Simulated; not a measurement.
# Lattice dynamics of YbS (Fm-3m)

The cell of YbS (Fm-3m) is at rest. What are its phonons? After the zone centre comes a 4×4×4 q mesh on a 8×8×8 k mesh.

Calculated with an electronic-structure code; DFT PBEsol+U, scalar-relativistic, plane waves, PAW.

The database entry behind the starting cell differs from later determinations by our own check (about 0.3 % short), so it need not match the best structure at ambient conditions.

## 1. Starting point

It takes space group Fm-3m (No. 225, cubic). Conventional cell: a = 5.598 Å, b = 5.598 Å, c = 5.598 Å, α = 90.00°, β = 90.00°, γ = 90.00°. Nearest to Yb lie 6 S at 2.80 Å. Nearest to S lie 6 Yb at 2.80 Å. Farther neighbours and most contacts between anions are not listed.

## 2. Modes at Γ

The cell comes from relaxations at this level that are not shown. The zone centre comes first: it holds the modes that light can see, as far as symmetry allows. The response to a homogeneous field gives the Born charges and the dielectric tensor.

Contents of input.yaml:

```yaml
crystal:
  lattice:
    - [0.0, 2.7992472004, 2.7992472004]
    - [2.7992472004, 0.0, 2.7992472004]
    - [2.7992472004, 2.7992472004, 0.0]
  atoms:
    - { symbol: Yb, position: [0.5, 0.5, 0.5] }
    - { symbol: S, position: [0.0, 0.0, 0.0] }
kpoints:
  mp_grid: { grid: [8, 8, 8] }
hamiltonian:
  xc: pbesol
  hubbard: { sites: [{ species: Yb, l: f, u_eff: 6.0 }] }
scf:
  occupations: { method: fixed }
  convergence: { dr2_threshold: 1.0e-10 }
output:
  eigenvalues: true
phonons:
  method: dfpt
  dielectric: true
  rigid_motions: translations
```

Launch:

```sh
dft run input.yaml --threads 4 --pin off --max-ram 14336MiB --backend cpu --events-out ev --progress --plain --runs-dir out
```

Numbers of over 12 decimals in the logs are rounded to 6 here.

What it wrote:

```text
Yb: projections on atomic orbitals take those of the free atom [Kr 4d10] 4f14 5s2 5p6 5d0 6s2, of charge +0.00 (hamiltonian.pseudopotentials.projection_atoms); the dataset's partial waves leave at most 1.5e-4 of an orbital's norm unspanned inside its sphere
S: projections on atomic orbitals take those of the free atom [Ne] 3s2 3p4, of charge +0.00 (hamiltonian.pseudopotentials.projection_atoms); the dataset's partial waves leave at most 1.6e-7 of an orbital's norm unspanned inside its sphere
Engine: dft, aarch64-unknown-linux-gnu
Pseudopotentials: kind: paw
Pseudopotential: Yb, paw, valence charge 24, recommended cutoff 420 eV (normal), Yb.paw
Pseudopotential: S, paw, valence charge 6, recommended cutoff 420 eV (normal), S.paw
Functional definition: PBEsol
  exchange = pbesol_x
  correlation = pbesol_c
Crystal: 2 atoms, lattice volume = 43.869 Å³
Basis set: ecut = 420 eV, 869 PW (Γ), exchange–correlation on 54×54×54 points (8 copies of the dense FFT grid, shifted against one another)
Bands: 19, of which v1, the nominal top of the filled ones, is band 15 counted from 1 (14 counted from 0)
Symmetry: 48 space group operations
k-points: 59 of 512 (irreducible under 8 space group operations, time reversal used)
Non-local potential: Yb, projectors of the file, l = 0: 3, l = 1: 2, l = 2: 2, l = 3: 3
Non-local potential: S, projectors of the file, l = 0: 2, l = 1: 2, l = 2: 2
PAW form: soft (Blöchl's): semilocal exchange-correlation on the pseudo side does not see the compensation charge
PAW frozen core: Yb, regenerated for the run's functional, and the local potential with it (the file was generated under x = pbe(κ = 0.804, μ = 0.219515), c = pbe(β = 0.066725))
PAW frozen core: S, regenerated for the run's functional, and the local potential with it (the file was generated under x = pbe(κ = 0.804, μ = 0.219515), c = pbe(β = 0.066725))
PAW one-centre angular grid: Yb, 590 points (default); XC on 64 Gauss nodes
PAW one-centre angular grid: S, 110 points (default); XC on 64 Gauss nodes
Initial density: superposition of atomic densities (chi_scale 0.1, normalization cell)
Initial wavefunctions: pseudopotential atomic-orbital guess
Functional: x = pbesol(κ = 0.804, μ = 0.123457), c = pbesol(β = 0.046)
SCF iter   1: F=—  HF=-14565.684194 eV  |F-HF|=—  |Δ(HF+E_count)|=         —  Δρ=4.73e-2  dr2=1.06e0  ethr=3.10e-3  ⟨swp⟩=5.0  Hψ=4658  notcnv=0  defer=84
preconditioner: auto → none  [insulator: Δε(μ)=1.439 eV  Ē_g=11.997 eV  n_scr=14 (ndim 8)  ℏωp=29.7 eV  f_vac=0.000  ε∞_Penn≈7.1]
SCF iter   2: F=—  HF=-14565.712755 eV  |F-HF|=—  |Δ(HF+E_count)|=   2.86e-2  Δρ=5.09e-2  dr2=8.51e-1  ethr=3.10e-3  ⟨swp⟩=3.5  Hψ=2996  notcnv=0  defer=74
SCF iter   3: F=—  HF=-14565.475478 eV  |F-HF|=—  |Δ(HF+E_count)|=   2.37e-1  Δρ=2.50e-2  dr2=2.39e-1  ethr=2.84e-3  ⟨swp⟩=2.9  Hψ=2786  notcnv=0  defer=99
SCF iter   4: F=—  HF=-14565.433594 eV  |F-HF|=—  |Δ(HF+E_count)|=   4.19e-2  Δρ=1.13e-2  dr2=4.97e-2  ethr=7.98e-4  ⟨swp⟩=2.8  Hψ=2378  notcnv=0  defer=110
SCF iter   5: F=—  HF=-14565.431388 eV  |F-HF|=—  |Δ(HF+E_count)|=   2.21e-3  Δρ=2.20e-3  dr2=1.87e-3  ethr=1.66e-4  ⟨swp⟩=2.9  Hψ=2180  notcnv=0  defer=114
SCF iter   6: F=—  HF=-14565.431012 eV  |F-HF|=—  |Δ(HF+E_count)|=   3.76e-4  Δρ=1.09e-3  dr2=4.44e-4  ethr=6.22e-6  ⟨swp⟩=2.1  Hψ=2378  notcnv=0  defer=114
SCF iter   7: F=—  HF=-14565.430900 eV  |F-HF|=—  |Δ(HF+E_count)|=   1.12e-4  Δρ=1.00e-4  dr2=3.45e-6  ethr=1.48e-6  ⟨swp⟩=2.5  Hψ=2025  notcnv=0  defer=82
SCF iter   8: F=—  HF=-14565.430900 eV  |F-HF|=—  |Δ(HF+E_count)|=   2.74e-7  Δρ=7.27e-6  dr2=1.33e-8  ethr=1.15e-8  ⟨swp⟩=2.3  Hψ=2015  notcnv=0  defer=14
SCF iter   9: F=—  HF=-14565.430900 eV  |F-HF|=—  |Δ(HF+E_count)|=   5.30e-7  Δρ=3.50e-6  dr2=3.65e-9  ethr=4.42e-11  ⟨swp⟩=2.9  Hψ=2398  notcnv=0  defer=4
SCF iter  10: F=—  HF=-14565.430900 eV  |F-HF|=—  |Δ(HF+E_count)|=   1.26e-9  Δρ=1.29e-6  dr2=6.15e-10  ethr=1.22e-11  ⟨swp⟩=2.1  Hψ=1591  notcnv=0  defer=4
SCF iter  11: F=-14565.430900 eV  HF=-14565.430900 eV  |F-HF|=0.00e0  |Δ(HF+E_count)|=  1.09e-10  Δρ=4.85e-8  dr2=7.51e-13  ethr=1.00e-12  ⟨swp⟩=7.8  Hψ=8843  notcnv=0
SCF 1 converged in 11 iterations: F = -14565.430900 eV  dr2 = 7.51e-13
  greatest PAW one-centre occupation: 0.996 electrons in one spin orbital (limit 2), on the Yb atom at site 0 (counted from 0), in its partial waves of l = 0
NSCF: frozen V_eff on 5 k-points
DFPT response loops at Γ: preconditioner auto → none (the input reference at scf.mixing.eps_inf says where Resta's filter doesn't serve); β = 0.50; Broyden in place of MSR1
── the response to a field inside a basis, on 8×8×8 k-points: an SCF that follows is theirs, and a resumed run solves both again ──
Bands: 16, of which v1, the nominal top of the filled ones, is band 15 counted from 1 (14 counted from 0)
k-points: 60 of 512 (irreducible under 12 space group operations)
Initial density: handed on by an earlier stage of this run
Initial wavefunctions: pseudopotential atomic-orbital guess (no wavefunctions were taken with the density)
Eigensolver: Dense (60 Hₖ)
SCF iter   1: F=—  HF=-14565.429761 eV  |F-HF|=—  |Δ(HF+E_count)|=         —  Δρ=1.58e-4  dr2=2.08e-6  ethr=1.00e-1
preconditioner: auto → none  [insulator: Δε(μ)=0.894 eV  Ē_g=9.550 eV  n_scr=14 (ndim 8)  ℏωp=29.7 eV  f_vac=0.000  ε∞_Penn≈10.6]
SCF iter   2: F=—  HF=-14565.429765 eV  |F-HF|=—  |Δ(HF+E_count)|=   4.07e-6  Δρ=2.20e-4  dr2=1.47e-5  ethr=6.92e-9
SCF iter   3: F=—  HF=-14565.429761 eV  |F-HF|=—  |Δ(HF+E_count)|=   3.77e-6  Δρ=7.19e-5  dr2=6.56e-7  ethr=6.92e-9
SCF iter   4: F=—  HF=-14565.429761 eV  |F-HF|=—  |Δ(HF+E_count)|=   2.43e-8  Δρ=2.48e-5  dr2=5.67e-8  ethr=2.19e-9
SCF iter   5: F=—  HF=-14565.429761 eV  |F-HF|=—  |Δ(HF+E_count)|=   5.31e-8  Δρ=5.89e-6  dr2=3.35e-9  ethr=1.89e-10
SCF iter   6: F=-14565.429761 eV  HF=-14565.429761 eV  |F-HF|=2.55e-11  |Δ(HF+E_count)|=   5.39e-9  Δρ=3.86e-7  dr2=2.01e-11  ethr=1.12e-11
SCF 1 converged in 6 iterations: F = -14565.429761 eV  dr2 = 2.01e-11
DFPT response loops at Γ: mixed as the last ones told, above
WARN: field response: ε∞ stands inside a basis, on 8×8×8 points; the force constants stand on the 8×8×8 k-mesh, whose period is 11.85 times the interband length at k = (0.0000, -0.5000, -0.5000), direct gap 1.017 eV, under 14: take them and everything formed from them as unconverged, and compare with a denser kpoints.mp_grid
SCF converged after 11 iterations
Free energy (F): -14565.430900 eV
Harris-Foulkes:  -14565.430900 eV  (|F-HF|=0.00e0)
Internal energy: -14565.430900 eV  (E = F + TS)
E sigma→0 (E₀):  -14565.430900 eV
Fermi energy:    11.188605 eV
--- Per-component energies (eV) ---
  E_band       = 51.737813
  E_kinetic    = 463.570120
  E_local      = -6279.276702  (includes V_loc(G=0)·N_el)
  E_nonlocal   = 594.084383
  E_hartree    = 2754.063015
  E_xc         = -259.227290
  E_vxc        = -291.580742  (∫ρ·V_xc dr)
  E_hubbard    = 0.188851  (on-site DFT+U / exact-exchange correction)
  E_vhub       = -41.432507  (the Hubbard potential's part of the band-sum identity)
  E_paw        = -7827.900499  (= ΣΔE_a)
  E_vpaw       = 98.247313  (= ΣTr[D̂ρ^β])
  E_aug_tail   = 0.000004  (compensation charges beyond the density's cutoff)
  E_ewald      = -4012.123927
  E_core_change = 1.191143  (= ΣΔE_core)
  E_smearing   = -0.000000  (= −TS)
  E_closure    = 0.000000  (closes the sum)
  Σ components = -14565.430900   (vs F -14565.430900, Δ=0.00e0)
--- Band table (eV; the first three rows and the last of 59) ---
  k-point 0: bands = [... 11 lower, 10.4281, 11.1886, 11.1886, 11.1886, 13.7173, 14.1611, 14.1611, 14.1611]
  k-point 1: bands = [... 11 lower, 10.4287, 10.8301, 10.9519, 10.9519, 14.0662, 14.4968, 14.4968, 14.7986]
  k-point 2: bands = [... 11 lower, 10.4302, 10.5440, 10.6160, 10.6160, 14.3119, 15.3644, 15.3644, 16.4604]
  k-point 58: bands = [... 11 lower, 10.3741, 10.4046, 10.4126, 10.5054, 15.0600, 15.0600, 16.1304, 18.0883]
Occupation matrices written to <dir>
--- Phonons (Γ-DFPT): 2 representative perturbations + reference, on 59 of 512 k-points (Σ response iterations 17) ---
  k mesh reduced under 8 symmetry operations, with k and −k counted as one. Each operation leaves every solved perturbation unchanged. A smaller set is not considered because the run has a Hubbard term
  ASR residual: 1.923e-5 → 0.000e0 eV/Å²; symmetrization residual: 3.521e-7 eV/Å²
  ASR residual per site (eV/Å²): 1.92e-5 1.90e-5
  Γ frequencies (cm⁻¹): 0.00 0.00 0.00 195.04 195.04 195.04
  ε∞ (high-frequency dielectric tensor):
        7.841527     0.000000    -0.000000
        0.000000     7.841527     0.000000
       -0.000000     0.000000     7.841527
  ε⁰ (static dielectric tensor: ions relaxed, cell fixed):
       14.727758     0.000000     0.000000
        0.000000    14.727758    -0.000000
        0.000000    -0.000000    14.727758
  ε⁰ − ε∞ (ionic part):
        6.886232     0.000000     0.000000
        0.000000     6.886232    -0.000000
        0.000000    -0.000000     6.886232
  softest optical mode at Γ: 195.04 cm⁻¹; the repairs (sum rule, projections) moved no ω² at Γ by more than (0.42 cm⁻¹)²
  Born effective charges Z* (e; rows j = field, columns β = displacement):
    site 0:
         2.51339    0.00000    0.00000
         0.00000    2.51339    0.00000
         0.00000   -0.00000    2.51339
    site 1:
        -2.51339   -0.00000   -0.00000
        -0.00000   -2.51339   -0.00000
        -0.00000    0.00000   -2.51339
  Z* charge neutrality: 8.043e-4 e pre-enforcement
  solved inside a basis spanned on kpoints, on 8×8×8 k-points, its susceptibility summed on 12×12×12: ε∞ is read to err by 2.6e-2, Z* by 2.5e-2 e (field_mesh: kpoints solves on kpoints); Z* is corrected for what the basis lacks
  optical modes at Γ without the LO–TO term, one row a degenerate level:
      ω (cm⁻¹)  modes    IR ((D/Å)²/amu)
        195.04      3            16.1643
  optical modes at Γ + LO–TO along q̂ = [1.0000, 0.0000, 0.0000]:
      ω (cm⁻¹)  modes    IR ((D/Å)²/amu)
        195.04      2            10.7762
        267.30      1             5.3881
  optical modes at Γ + LO–TO along q̂ = [0.0000, 1.0000, 0.0000]:
      ω (cm⁻¹)  modes    IR ((D/Å)²/amu)
        195.04      2            10.7762
        267.30      1             5.3881
  optical modes at Γ + LO–TO along q̂ = [0.0000, 0.0000, 1.0000]:
      ω (cm⁻¹)  modes    IR ((D/Å)²/amu)
        195.04      2            10.7762
        267.30      1             5.3881
```

The job ended after 21 s (4 threads of Arm Neoverse V2, shared host; peak memory 0.62 GiB; 76 s of CPU time).

Reading the cycles: dr2 is the Hartree energy of the density residual (eV), the measure of convergence; HF is the Harris–Foulkes estimate of the energy, which meets the free energy F at convergence.

Numbers from this step:

```
gap on the k-mesh                                       : 0.6248 eV
volume per atom                                         : 21.93 Å³
sum-rule residual before enforcement                    : 1.92e-5 eV/Å²
miss of the charge sum rule                             : 8.04e-4 e
estimated error of the dielectric tensor                : 0.02618
estimated error of the Born charges                     : 0.02506 e
point group                                             : m-3m
highest optical mode at the zone centre (no LO-TO term) : 195.0 cm⁻¹
lowest optical zone-centre mode                         : 195.0 cm⁻¹
mean high-frequency dielectric constant                 : 7.841
largest Born charge (third of the trace)                : 2.513 e
mean static dielectric constant                         : 14.73
top of the zone-centre spectrum with the field          : 267.3 cm⁻¹
```

Without the LO-TO term. Patterns of degenerate modes are one choice out of their space. Modes at Γ, with each element's share of the kinetic energy:

```tsv
mode	frequency (cm⁻¹)	symmetry	Yb %	S %
1	0.0	acoustic	84	16
2	0.0	acoustic	84	16
3	0.0	acoustic	84	16
4	195.0	T1u	16	84
5	195.0	T1u	16	84
6	195.0	T1u	16	84
```

Displacements in mode 5 (195.0 cm⁻¹), the largest set to 1:
```
Yb1 -0.19  0.00  0.00
S2   1.00  0.00  0.00
```

Optical modes at the zone centre, without and with the macroscopic field of the longitudinal modes; each column is sorted by frequency, so a row need not hold one and the same mode. Modes with and without the field, by row:

```tsv
rank among optical modes	no field (cm⁻¹)	q along (1, 0, 0) (cm⁻¹)
1	195	195
2	195	195
3	195	267.3
```

Born charge (rows field, columns displacement) (e), principal values of the symmetric part by kind of site:

```tsv
atom	atoms with these values	low	middle	high	mean
Yb1	1	2.51	2.51	2.51	2.51
S2	1	-2.51	-2.51	-2.51	-2.51
```

In full for S2:

```
-2.51  0.00  0.00
 0.00 -2.51  0.00
 0.00  0.00 -2.51
```

High-frequency dielectric tensor:

```
7.84 0.00 0.00
0.00 7.84 0.00
0.00 0.00 7.84
```

Static dielectric tensor (ions relaxed, fixed cell):

```
14.73  0.00  0.00
 0.00 14.73  0.00
 0.00  0.00 14.73
```

Transverse modes. Lines of the infrared spectrum (strongest = 100):

```tsv
position (cm⁻¹)	label	relative intensity
195	T1u	100
```

Before it was imposed, the acoustic sum rule was missed by 1.9e-5 eV/Å² and the charge sum rule by 8.0e-4 e. Small misses are needed for a sound result but don't prove that mesh and cutoff are converged. The lowest optical mode is real, 195 cm⁻¹.

The log warns of the k mesh: “the force constants stand on the 8×8×8 k-mesh, whose period is 11.85 times the interband length at k = (0.0000, -0.5000, -0.5000), direct gap 1.017 eV, under 14: take them and everything formed from them as unconverged”.

(Part 1 of 2 ends here.)

[Logs are printed without paths, hosts, clocks, repeated set-up lines and the standing remarks that a program may print on its own settings, such as how far it seeks lower states.]

[Hosts, paths, dates, database ids (printed as entryN), source tags and the programs' standing remarks are cut or masked in the printed files.]
